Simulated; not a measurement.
**Al5Ga3N8 (alloy, x = 0.375, one random ordering in a cell of 16 atoms, cell built by hand): band edges, effective masses and transport**

Wanted: the gap, valleys, effective masses and constant-relaxation-time transport of Al5Ga3N8 (alloy, x = 0.375, one random ordering in a cell of 16 atoms, cell built by hand).

Main program and level: unnamed code; DFT r2SCAN, scalar-relativistic, plane waves, PAW; PAW set soft_1.

The structure was built from a prototype and need not be the compound's stable phase.

### Step 1. The starting structure

The structure is tetragonal, space group I-4m2 (No. 119). Conventional cell: a = 6.258 Å, b = 6.258 Å, c = 8.850 Å, α = 90.00°, β = 90.00°, γ = 90.00°. Nearest to Al lie 4 N at 1.92 Å. Al has 4 N at 1.92 Å nearest. Nearest to Ga lie 4 N at 1.92 Å. Nearest to N lie 1 Ga at 1.92 Å and 3 Al at 1.92 Å. N has 2 Al at 1.92 Å and 2 Ga at 1.92 Å nearest. Farther neighbours and most contacts between anions are not listed.

As a file:

```xyz
16
Lattice="-3.1289 3.1289 4.4250 3.1289 -3.1289 4.4250 3.1289 3.1289 -4.4250" Properties=species:S:1:pos:R:3 pbc="T T T"
Al    1.5645    1.5645    0.0000
Al    1.5645   -1.5645    4.4250
Al    3.1289    0.0000    2.2125
Ga    0.0000    0.0000    2.2125
Ga    0.0000    0.0000    6.6375
Ga    0.0000    3.1289    2.2125
Al   -1.5645    1.5645    4.4250
Al    1.5645    1.5645    4.4250
N     3.1289    1.5645    1.1062
N     0.0000    1.5645    1.1062
N     1.5645    3.1289   -1.1062
N     1.5645    0.0000    3.3187
N    -1.5645    3.1289    3.3187
N     1.5645    3.1289    3.3187
N     0.0000    1.5645    5.5312
N     0.0000    4.6934    1.1062
```

### Step 2. A first look on a coarse mesh

A cheap first run: it tells metal from semiconductor and sets the mesh and the occupations of what follows.

Input file input.yaml:

```yaml
crystal:
  lattice:
    - [-3.128948, 3.128948, 4.425]
    - [3.128948, -3.128948, 4.425]
    - [3.128948, 3.128948, -4.425]
  atoms:
    - { symbol: Al, position: [0.25, 0.25, 0.5] }
    - { symbol: Al, position: [0.25, 0.75, 0.0] }
    - { symbol: Al, position: [0.25, 0.75, 0.5] }
    - { symbol: Ga, position: [0.25, 0.25, 0.0] }
    - { symbol: Ga, position: [0.75, 0.75, 0.0] }
    - { symbol: Ga, position: [0.75, 0.25, 0.5] }
    - { symbol: Al, position: [0.75, 0.25, 0.0] }
    - { symbol: Al, position: [0.75, 0.75, 0.5] }
    - { symbol: "N", position: [0.375, 0.625, 0.75] }
    - { symbol: "N", position: [0.375, 0.125, 0.25] }
    - { symbol: "N", position: [0.375, 0.125, 0.75] }
    - { symbol: "N", position: [0.375, 0.625, 0.25] }
    - { symbol: "N", position: [0.875, 0.125, 0.25] }
    - { symbol: "N", position: [0.875, 0.625, 0.75] }
    - { symbol: "N", position: [0.875, 0.625, 0.25] }
    - { symbol: "N", position: [0.875, 0.125, 0.75] }
kpoints:
  mp_grid: { grid: [4, 4, 4] }
hamiltonian:
  xc: r2scan
  pseudopotentials: { kind: paw, paw: { folder: soft_1 } }
scf:
  occupations: { method: gaussian, width: 0.1 }
output:
  forces: true
  stress: true
  eigenvalues: true
basis:
  ecutwfc: 600.0
```

The run is started by

```
> dft run input.yaml --threads 4 --pin off --max-ram 10240MiB --backend cpu --events-out ev --progress --plain --runs-dir out
```

Numbers of over 12 decimals in the logs are rounded to 6 here.

Log:

```text
Engine: dft, x86_64-unknown-linux-gnu
Pseudopotentials: kind: paw
Pseudopotential: Al, paw, valence charge 3, recommended cutoff 500 eV (meta_gga), soft_1/Al.paw
Pseudopotential: Ga, paw, valence charge 13, recommended cutoff 500 eV (meta_gga), soft_1/Ga.paw
Pseudopotential: N, paw, valence charge 5, recommended cutoff 500 eV (meta_gga), soft_1/N.paw
Functional definition: r2SCAN
  parameter k0 = 0.174
  parameter k1 = 0.065
  parameter a1 = 4.9479
  exchange = r2scan_x(k0 = k0, k1 = k1, a1 = a1)
  correlation = r2scan_c
Crystal: 16 atoms, lattice volume = 173.289 Å³
Basis set: ecut = 600 eV, 5817 PW (Γ), exchange–correlation on 200×200×200 points (64 copies of the dense FFT grid, shifted against one another)
Bands: 63, of which v1, the nominal top of the filled ones, is band 47 counted from 1 (46 counted from 0)
Symmetry: 8 space group operations
Space group: I-4m2 (ITA 119), of the structure as read, at distance tolerance 5.6e-5 Å
k-points: 13 of 64 (time reversal used)
Non-local potential: Al, projectors of the file, l = 0: 2, l = 1: 2, l = 2: 1
Non-local potential: Ga, projectors of the file, l = 0: 2, l = 1: 2, l = 2: 3, l = 3: 1
Non-local potential: N, projectors of the file, l = 0: 2, l = 1: 2, l = 2: 1
PAW form: soft (Blöchl's): semilocal exchange-correlation on the pseudo side does not see the compensation charge
PAW frozen core: Al, regenerated for the run's functional (the file was generated under x = pbe(κ = 0.804, μ = 0.219515), c = pbe(β = 0.066725))
PAW frozen core: Ga, regenerated for the run's functional (the file was generated under x = pbe(κ = 0.804, μ = 0.219515), c = pbe(β = 0.066725))
PAW frozen core: N, regenerated for the run's functional (the file was generated under x = pbe(κ = 0.804, μ = 0.219515), c = pbe(β = 0.066725))
PAW one-centre angular grid: Al, 302 points (default); XC on 160 Gauss nodes
PAW one-centre angular grid: Ga, 590 points (default); XC on 160 Gauss nodes
PAW one-centre angular grid: N, 302 points (default); XC on 160 Gauss nodes
Initial density: superposition of atomic densities (chi_scale 0.1, normalization cell, long waves kept (reshape's long-wave potential 0.08 eV rms))
Initial wavefunctions: pseudopotential atomic-orbital guess
Functional: x = r2scan, c = r2scan; τ floored in thin density (d = 2e-4 eV/Å³)
SCF iter   1: F=—  HF=-17177.491911 eV  |F-HF|=—  |Δ(HF+E_count)|=         —  Δρ=1.29e-1  dr2=2.93e1  dr2_τ=3.29e0  ethr=3.10e-3  ⟨swp⟩=7.0  Hψ=3419  notcnv=0  defer=11
preconditioner: auto → Resta (q_TF=auto, 2.464 Å⁻¹)  ε∞=3.5  [insulator: Δε(μ)=4.367 eV  Ē_g=17.287 eV  σ=0.100 eV  W_gap=1.00  n_scr=58 (ndim 8)  ℏωp=27.3 eV  f_vac=0.000  D(μ)=0.00/eV (n_scr^D=0)  ε∞_Penn≈3.5]
SCF iter   2: F=—  HF=-17170.634192 eV  |F-HF|=—  |Δ(HF+E_count)|=    6.86e0  Δρ=5.07e-2  dr2=2.86e0  dr2_τ=5.40e-1  ethr=3.10e-3  ⟨swp⟩=3.0  Hψ=1712  notcnv=0  defer=132
SCF iter   3: F=—  HF=-17171.081496 eV  |F-HF|=—  |Δ(HF+E_count)|=   4.47e-1  Δρ=2.18e-2  dr2=5.92e-1  dr2_τ=3.32e-2  ethr=3.04e-3  ⟨swp⟩=2.2  Hψ=844  notcnv=0  defer=54
automatic band count: iteration 3 solves 57 bands in place of 63: the levels show a gap, and the empty bands left out lie too high to hold charge; the band table lists the bands solved (type scf.n_extra_bands for more)
SCF iter   4: F=—  HF=-17171.094091 eV  |F-HF|=—  |Δ(HF+E_count)|=   1.26e-2  Δρ=3.97e-3  dr2=1.24e-2  dr2_τ=9.09e-4  ethr=6.30e-4  ⟨swp⟩=3.1  Hψ=1376  notcnv=0  defer=54
SCF iter   5: F=—  HF=-17171.099207 eV  |F-HF|=—  |Δ(HF+E_count)|=   5.12e-3  Δρ=8.49e-4  dr2=1.40e-3  dr2_τ=6.48e-5  ethr=1.32e-5  ⟨swp⟩=2.0  Hψ=1278  notcnv=0  defer=54
SCF iter   6: F=—  HF=-17171.098679 eV  |F-HF|=—  |Δ(HF+E_count)|=   5.28e-4  Δρ=3.89e-4  dr2=3.03e-4  dr2_τ=2.07e-5  ethr=1.49e-6  ⟨swp⟩=2.0  Hψ=1288  notcnv=0  defer=54
SCF iter   7: F=—  HF=-17171.098622 eV  |F-HF|=—  |Δ(HF+E_count)|=   5.71e-5  Δρ=8.15e-5  dr2=7.46e-6  dr2_τ=3.87e-7  ethr=3.22e-7  ⟨swp⟩=2.0  Hψ=1270  notcnv=0  defer=54
SCF iter   8: F=—  HF=-17171.098571 eV  |F-HF|=—  |Δ(HF+E_count)|=   5.08e-5  Δρ=3.48e-5  dr2=2.01e-6  dr2_τ=2.79e-7  ethr=7.93e-9  ⟨swp⟩=2.0  Hψ=1352  notcnv=0  defer=54
SCF iter   9: F=—  HF=-17171.098571 eV  |F-HF|=—  |Δ(HF+E_count)|=   3.56e-7  Δρ=1.00e-5  dr2=1.90e-7  dr2_τ=2.14e-8  ethr=2.14e-9  ⟨swp⟩=2.0  Hψ=1298  notcnv=0  defer=54
SCF iter  10: F=-17171.098571 eV  HF=-17171.098571 eV  |F-HF|=9.91e-9  |Δ(HF+E_count)|=   1.06e-8  Δρ=2.42e-6  dr2=7.44e-9  dr2_τ=2.97e-10  ethr=1.06e-10  ⟨swp⟩=13.0  Hψ=3446  notcnv=0
SCF 1 converged in 10 iterations: F = -17171.098571 eV  dr2 = 7.44e-9
  greatest PAW one-centre occupation: 0.994 electrons in one spin orbital (limit 2), on the Ga atom at site 5 (counted from 0), in its partial waves of l = 2
SCF converged after 10 iterations
Free energy (F): -17171.098571 eV
Harris-Foulkes:  -17171.098571 eV  (|F-HF|=9.91e-9)
Internal energy: -17171.098571 eV  (E = F + TS)
E sigma→0 (E₀):  -17171.098571 eV
Fermi energy:    9.627492 eV
--- Per-component energies (eV) ---
  E_band       = -21.578162
  E_kinetic    = 1507.980436
  E_local      = -6636.846769  (includes V_loc(G=0)·N_el)
  E_nonlocal   = 58.836230
  E_hartree    = 3741.807742
  E_xc         = -828.486822
  E_vxc        = -1008.877440  (∫ρ·V_xc dr)
  E_paw        = -9449.546660  (= ΣΔE_a)
  E_vpaw       = -1480.667007  (= ΣTr[D̂ρ^β])
  E_aug_tail   = 0.000094  (compensation charges beyond the density's cutoff)
  E_vtau       = 54.382419  (kinetic-family band-sum trace: ∫τ·v_τ [+ j·A + Jᵃ·Aᵃ] dr)
  E_ewald      = -5562.346565
  E_core_change = -2.496255  (= ΣΔE_core)
  E_smearing   = -0.000000  (= −TS)
  E_closure    = -0.000000  (closes the sum)
  Σ components = -17171.098571   (vs F -17171.098571, Δ=0.00e0)
--- Forces (eV/Å), atoms counted from 1 ---
  atom   1  Al     0.03054896     0.03054896     0.00000000
  atom   2  Al    -0.03054896     0.03054896     0.00000000
  atom   3  Al    -0.00000000     0.00000000    -0.00000000
  atom   4  Ga     0.00000000    -0.00000000     0.02181801
  atom   5  Ga     0.00000000     0.00000000    -0.02181801
  atom   6  Ga     0.00000000    -0.00000000     0.00000000
  atom   7  Al     0.03054896    -0.03054896     0.00000000
  atom   8  Al    -0.03054896    -0.03054896     0.00000000
  atom   9  N      0.00000000    -0.90504437    -0.64808126
  atom  10  N      0.00000000     0.00581801    -1.26706570
  atom  11  N     -0.90504437     0.00000000     0.64808126
  atom  12  N      0.90504437     0.00000000     0.64808126
  atom  13  N      0.00581801     0.00000000     1.26706570
  atom  14  N     -0.00581801     0.00000000     1.26706570
  atom  15  N      0.00000000     0.90504437    -0.64808126
  atom  16  N      0.00000000    -0.00581801    -1.26706570
  max |Σ_I F_I| component: 2.22e-16 eV/Å
--- Stress (GPa, compression-positive) ---
       -0.637506       0.000000       0.000000
        0.000000      -0.637506      -0.000000
        0.000000       0.000000      -0.792500
  P = ⅓ Tr σ = -0.6892 GPa (-6.892 kbar)
--- Band table (eV; the first three rows and the last of 13) ---
  k-point 0: bands = [... 43 lower, 7.2192, 7.7516, 7.8017, 7.8017, 11.4514, 11.6393, 11.6393, 11.6804, ... 6 higher]
  k-point 1: bands = [... 43 lower, 7.0785, 7.1374, 7.3790, 7.4271, 12.4106, 12.7849, 12.8874, 12.9149, ... 6 higher]
  k-point 2: bands = [... 43 lower, 6.9270, 7.0004, 7.1004, 7.1113, 13.7857, 13.7888, 14.4770, 14.4785, ... 6 higher]
  k-point 12: bands = [... 43 lower, 6.9074, 6.9998, 7.1117, 7.1117, 13.7993, 13.8005, 14.4668, 14.4668, ... 6 higher]
```

Wall time 23 s (4 threads of Intel Xeon at 2.50GHz (Skylake/Cascade Lake), shared host); peak memory 1.1 GiB; 72 s of CPU time.

Reading the cycles: dr2 is the Hartree energy of the density residual (eV), the measure of convergence; HF is the Harris–Foulkes estimate of the energy, which meets the free energy F at convergence.

This step gave:

```
free energy                         : -17171.0986 eV
pressure                            : -0.6892 GPa
energy per atom                     : -1073.1937 eV
volume per atom                     : 10.83 Å³/atom
VBM k                               : 0, 0, 0
CBM k                               : 0, 0, 0
gap on the ground-state mesh        : 3.650 eV
direct gap on the ground-state mesh : 3.650 eV
```

Force by atom:

| atom | x (eV/Å) | y (eV/Å) | z (eV/Å) | size |
| --- | --- | --- | --- | --- |
| Al1 | 0.03 | 0.03 | 0.00 | 0.04 |
| Al2 | -0.03 | 0.03 | 0.00 | 0.04 |
| Al3 | 0.00 | 0.00 | 0.00 | 0.00 |
| Ga4 | 0.00 | 0.00 | 0.02 | 0.02 |
| Ga5 | 0.00 | 0.00 | -0.02 | 0.02 |
| Ga6 | 0.00 | 0.00 | 0.00 | 0.00 |
| Al7 | 0.03 | -0.03 | 0.00 | 0.04 |
| Al8 | -0.03 | -0.03 | 0.00 | 0.04 |
| N9 | 0.00 | -0.91 | -0.65 | 1.11 |
| N10 | 0.00 | 0.01 | -1.27 | 1.27 |
| N11 | -0.91 | 0.00 | 0.65 | 1.11 |
| N12 | 0.91 | 0.00 | 0.65 | 1.11 |
| N13 | 0.01 | 0.00 | 1.27 | 1.27 |
| N14 | -0.01 | 0.00 | 1.27 | 1.27 |
| N15 | 0.00 | 0.91 | -0.65 | 1.11 |
| N16 | 0.00 | -0.01 | -1.27 | 1.27 |

The cell starts near rest (-0.7 GPa), and the mesh shows a gap of 3.65 eV.

### Step 3. Rough relaxation

The start is far from rest, so a rough relaxation on the coarse mesh comes first.

Changes to input.yaml since step 2:

```diff
@@ -35 +35,6 @@
   ecutwfc: 600.0
+relax:
+  adjacent_minimum: "off"
+  f_tol: 0.05
+  max_steps: 80
+  cell: { stress_tol: 0.5 }
```

Log:

```text
[...]
Crystal: 16 atoms, lattice volume = 173.289 Å³
Basis set: ecut = 600 eV, 5817 PW (Γ), exchange–correlation on 200×200×200 points (64 copies of the dense FFT grid, shifted against one another)
Bands: 63, of which v1, the nominal top of the filled ones, is band 47 counted from 1 (46 counted from 0)
Symmetry: 8 space group operations
[...]
k-points: 13 of 64 (time reversal used)
[...]
SCF iter   1: F=—  HF=-17177.491911 eV  |F-HF|=—  |Δ(HF+E_count)|=         —  Δρ=1.29e-1  dr2=2.93e1  dr2_τ=3.29e0  ethr=3.10e-3  ⟨swp⟩=7.0  Hψ=3419  notcnv=0  defer=11
[...]
SCF iter  10: F=-17171.098571 eV  HF=-17171.098571 eV  |F-HF|=9.92e-9  |Δ(HF+E_count)|=   1.11e-8  Δρ=2.43e-6  dr2=7.51e-9  dr2_τ=2.97e-10  ethr=1.06e-10  ⟨swp⟩=15.2  Hψ=4389  notcnv=0
SCF 1 converged in 10 iterations: F = -17171.098571 eV  dr2 = 7.51e-9
[...]
relax step   1: F+E_penalty+E_count = -17171.09857079 eV  Δ(F+E_penalty+E_count) = +0.000e0 eV  max|allowed force component| = 1.267e0 eV/Å  Δτ_max = 0.0000 Å  P = -0.689 GPa  Ω = 173.289 Å³  (10 SCF iters, dr2 threshold 1.00e-7 eV, accepted)
Crystal: 16 atoms, lattice volume = 172.957 Å³
Basis set: ecut = 600 eV, 5801 PW (Γ), exchange–correlation on 200×200×200 points (64 copies of the dense FFT grid, shifted against one another)
[...]
iter 1 solved again at ethr=2.76e-5 eV; its pass at ethr=3.10e-3 eV (dr2=2.59e-2 eV) is discarded
[...]
SCF iter   6: F=-17171.274154 eV  HF=-17171.274154 eV  |F-HF|=1.30e-7  |Δ(HF+E_count)|=   8.41e-8  Δρ=1.26e-5  dr2=3.10e-7  dr2_τ=3.50e-8  ethr=1.70e-9  ⟨swp⟩=10.5  Hψ=4189  notcnv=0
SCF 2 converged in 6 iterations: F = -17171.274154 eV  dr2 = 3.10e-7
relax step   2: F+E_penalty+E_count = -17171.27415433 eV  Δ(F+E_penalty+E_count) = -1.756e-1 eV  max|allowed force component| = 5.376e-1 eV/Å  Δτ_max = 0.0277 Å  P = -0.606 GPa  Ω = 172.957 Å³  energy of the carried Pulay correction = +8.258e-5 eV  (6 SCF iters, dr2 threshold 1.60e-6 eV, accepted)
Crystal: 16 atoms, lattice volume = 172.216 Å³
Basis set: ecut = 600 eV, 5769 PW (Γ), exchange–correlation on 200×200×200 points (64 copies of the dense FFT grid, shifted against one another)
[...]
SCF iter   6: F=-17171.315004 eV  HF=-17171.315004 eV  |F-HF|=2.24e-8  |Δ(HF+E_count)|=   2.33e-7  Δρ=9.36e-6  dr2=1.40e-7  dr2_τ=1.69e-8  ethr=1.70e-9  ⟨swp⟩=10.0  Hψ=4040  notcnv=0
SCF 3 converged in 6 iterations: F = -17171.315004 eV  dr2 = 1.40e-7
relax step   3: F+E_penalty+E_count = -17171.31500376 eV  Δ(F+E_penalty+E_count) = -4.085e-2 eV  max|allowed force component| = 3.156e-2 eV/Å  Δτ_max = 0.0203 Å  P = +0.192 GPa  Ω = 172.216 Å³  energy of the carried Pulay correction = +2.676e-4 eV  (6 SCF iters, dr2 threshold 1.60e-6 eV, accepted)
[...]
SCF iter   3: F=-17171.314807 eV  HF=-17171.314807 eV  |F-HF|=3.49e-10  |Δ(HF+E_count)|=   2.62e-8  Δρ=1.81e-6  dr2=5.92e-9  dr2_τ=4.82e-10  ethr=1.70e-11  ⟨swp⟩=9.3  Hψ=3096  notcnv=0
SCF 4 converged in 3 iterations: F = -17171.314807 eV  dr2 = 5.92e-9
relax step   4: F+E_penalty+E_count = -17171.31480662 eV  Δ(F+E_penalty+E_count) = +1.971e-4 eV  max|allowed force component| = 3.158e-2 eV/Å  Δτ_max = 0.0000 Å  P = +0.192 GPa  Ω = 172.216 Å³  stress off target by 2.40e-1 GPa  SCF on the basis re-selected at this cell (its energy is not comparable with the rows above)  (3 SCF iters)
basis re-selected at this cell: Δ(F+E_penalty+E_count) = +1.971e-4 eV, ΔP = +0.000 GPa vs the last step (what re-selecting the basis moved, of the pressure what is left beyond the Pulay correction that the steps carried, after the strain that the cell walked since its last selection, with what the two solves' SCF thresholds leave and, on support functions, any second-order correction that the steps lacked; it is no m [...]
SCF converged after 3 iterations
Free energy (F): -17171.314807 eV
[...]
Internal energy: -17171.314807 eV  (E = F + TS)
E sigma→0 (E₀):  -17171.314807 eV
Fermi energy:    9.679014 eV
[...]
--- Forces (eV/Å), atoms counted from 1 ---
  atom   1  Al     0.03158401     0.03158401    -0.00000000
  atom   2  Al    -0.03158401     0.03158401    -0.00000000
  atom   3  Al    -0.00000000     0.00000000     0.00000000
  atom   4  Ga     0.00000000     0.00000000     0.01759391
  atom   5  Ga     0.00000000     0.00000000    -0.01759391
  atom   6  Ga     0.00000000     0.00000000    -0.00000000
  atom   7  Al     0.03158401    -0.03158401     0.00000000
  atom   8  Al    -0.03158401    -0.03158401     0.00000000
  atom   9  N      0.00000000    -0.01561621    -0.00081661
  atom  10  N      0.00000000     0.00052277     0.00470129
  atom  11  N     -0.01561621     0.00000000     0.00081661
  atom  12  N      0.01561621    -0.00000000     0.00081661
  atom  13  N      0.00052277     0.00000000    -0.00470129
  atom  14  N     -0.00052277     0.00000000    -0.00470129
  atom  15  N      0.00000000     0.01561621    -0.00081661
  atom  16  N      0.00000000    -0.00052277     0.00470129
  max |Σ_I F_I| component: 5.55e-17 eV/Å
--- Stress (GPa, compression-positive) ---
        0.240470       0.000000       0.000000
        0.000000       0.240470       0.000000
        0.000000       0.000000       0.094351
  P = ⅓ Tr σ = 0.1918 GPa (1.918 kbar)
--- Band table (eV; the first three rows and the last of 13) ---
  k-point 0: bands = [... 43 lower, 7.2984, 7.7062, 7.8435, 7.8435, 11.5127, 11.7060, 11.7060, 11.8350, ... 12 higher]
  k-point 1: bands = [... 43 lower, 7.1142, 7.2372, 7.3784, 7.4895, 12.4768, 12.8329, 12.9518, 13.0169, ... 12 higher]
  k-point 2: bands = [... 43 lower, 6.8887, 7.0369, 7.1987, 7.2103, 13.8140, 13.8437, 14.5322, 14.5350, ... 12 higher]
  k-point 12: bands = [... 43 lower, 6.8418, 6.9836, 7.2176, 7.2176, 13.8347, 13.9447, 14.5654, 14.5654, ... 12 higher]
--- Relaxed structure (3 steps of the walk, 3 accepted, 1 SCFs on fresh bases) ---
  F+E_penalty+E_count = -17171.31480662 eV   max|allowed force component| = 3.158e-2 eV/Å   (the final SCF, on the basis selected at the relaxed cell)
  cell:  # Å, volume = 172.2161 Å³
    - [-3.123425, 3.123425, 4.413182]
    - [3.123425, -3.123425, 4.413182]
    - [3.123425, 3.123425, -4.413182]
  atoms:
    - { symbol: Al, position: [0.250086, 0.250086, 0.500172] }
    - { symbol: Al, position: [0.250086, 0.749914, 0.0] }
    - { symbol: Al, position: [0.250000, 0.750000, 0.500000] }
    - { symbol: Ga, position: [0.250115, 0.250115, 0] }
    - { symbol: Ga, position: [0.749885, 0.749885, 0] }
    - { symbol: Ga, position: [0.750000, 0.250000, 0.500000] }
    - { symbol: Al, position: [0.749914, 0.250086, 0.0] }
    - { symbol: Al, position: [0.749914, 0.749914, 0.499828] }
    - { symbol: N, position: [0.366827, 0.622161, 0.744666] }
    - { symbol: N, position: [0.369655, 0.119580, 0.250075] }
    - { symbol: N, position: [0.377839, 0.122505, 0.744666] }
    - { symbol: N, position: [0.377839, 0.633173, 0.255334] }
    - { symbol: N, position: [0.880420, 0.130495, 0.250075] }
    - { symbol: N, position: [0.880420, 0.630345, 0.749925] }
    - { symbol: N, position: [0.877495, 0.622161, 0.255334] }
    - { symbol: N, position: [0.869505, 0.119580, 0.749925] }
```

Elapsed: 97 s, on 4 threads; peak memory 1.2 GiB.

The steps of the relaxation:

| step | energy less that of the first step (eV) | largest force component (eV/Å) | pressure (GPa) | volume (Å³) |
| --- | --- | --- | --- | --- |
| 1 | 0.0000 | 1.2671 | -0.69 | 173.29 |
| 2 | -0.1756 | 0.5376 | -0.61 | 172.96 |
| 3 | -0.2164 | 0.0316 | 0.19 | 172.22 |
| 4* | -0.2162 | 0.0316 | 0.19 | 172.22 |

Relaxation steps marked * repeat the geometry before them on a plane-wave basis chosen anew for their cell, so energy and pressure can jump there.

The run keeps the 8 symmetry operations that it works with, so distortions that break them were not tested.

| conventional cell, symmetrised | before | after | change |
| --- | --- | --- | --- |
| a (Å) | 6.258 | 6.247 | -0.2 % |
| b (Å) | 6.258 | 6.247 | -0.2 % |
| c (Å) | 8.850 | 8.826 | -0.3 % |
| volume (Å³/atom) | 10.83 | 10.76 | -0.6 % |

The atoms that moved most (Å, as changes of fractional coordinates times the final cell):

| atom | dx | dy | dz | length |
| --- | --- | --- | --- | --- |
| N10 | 0.000 | 0.000 | -0.048 | 0.048 |
| N16 | 0.000 | 0.000 | -0.048 | 0.048 |
| N13 | 0.000 | 0.000 | 0.048 | 0.048 |
| N14 | 0.000 | 0.000 | 0.048 | 0.048 |
| N15 | 0.000 | 0.033 | -0.025 | 0.042 |
| N11 | -0.033 | 0.000 | 0.025 | 0.042 |
| N9 | 0.000 | -0.033 | -0.025 | 0.042 |
| N12 | 0.033 | 0.000 | 0.025 | 0.042 |

The relaxed structure:

```cif
data_structure
_symmetry_space_group_name_H-M 'P 1'
_symmetry_Int_Tables_number 1
_cell_length_a 6.2440
_cell_length_b 6.2440
_cell_length_c 6.2440
_cell_angle_alpha 119.970
_cell_angle_beta 119.970
_cell_angle_gamma 90.052
_cell_volume 172.22
loop_
_atom_site_label
_atom_site_type_symbol
_atom_site_fract_x
_atom_site_fract_y
_atom_site_fract_z
_atom_site_occupancy
Al1 Al 0.25009 0.25009 0.50017 1
Al2 Al 0.25009 0.74991 0.00000 1
Al3 Al 0.25000 0.75000 0.50000 1
Ga4 Ga 0.25012 0.25012 0.00000 1
Ga5 Ga 0.74988 0.74988 0.00000 1
Ga6 Ga 0.75000 0.25000 0.50000 1
Al7 Al 0.74991 0.25009 0.00000 1
Al8 Al 0.74991 0.74991 0.49983 1
N9 N 0.36683 0.62216 0.74467 1
N10 N 0.36965 0.11958 0.25007 1
N11 N 0.37784 0.12250 0.74467 1
N12 N 0.37784 0.63317 0.25533 1
N13 N 0.88042 0.13049 0.25007 1
N14 N 0.88042 0.63035 0.74993 1
N15 N 0.87750 0.62216 0.25533 1
N16 N 0.86951 0.11958 0.74993 1
```

This step gave:

* free energy: -17171.3148 eV
* pressure: 0.1918 GPa
* energy per atom: -1073.2072 eV
* volume per atom: 10.76 Å³/atom
* gap on the ground-state mesh: 3.669 eV
* direct gap on the ground-state mesh: 3.669 eV

The relaxation ends with a largest force component of 0.032 eV/Å and a pressure of 0.19 GPa.

(Continued in part 2 of 4.)

[Launcher and loader lines and one remark on files are left out of these logs.]

[Logs are printed without paths, hosts, clocks, repeated set-up lines and the standing remarks that a program may print on its own settings, such as how far it seeks lower states.]

[Hosts, paths, dates, database ids (printed as entryN), source tags and the programs' standing remarks are cut or masked in the printed files.]
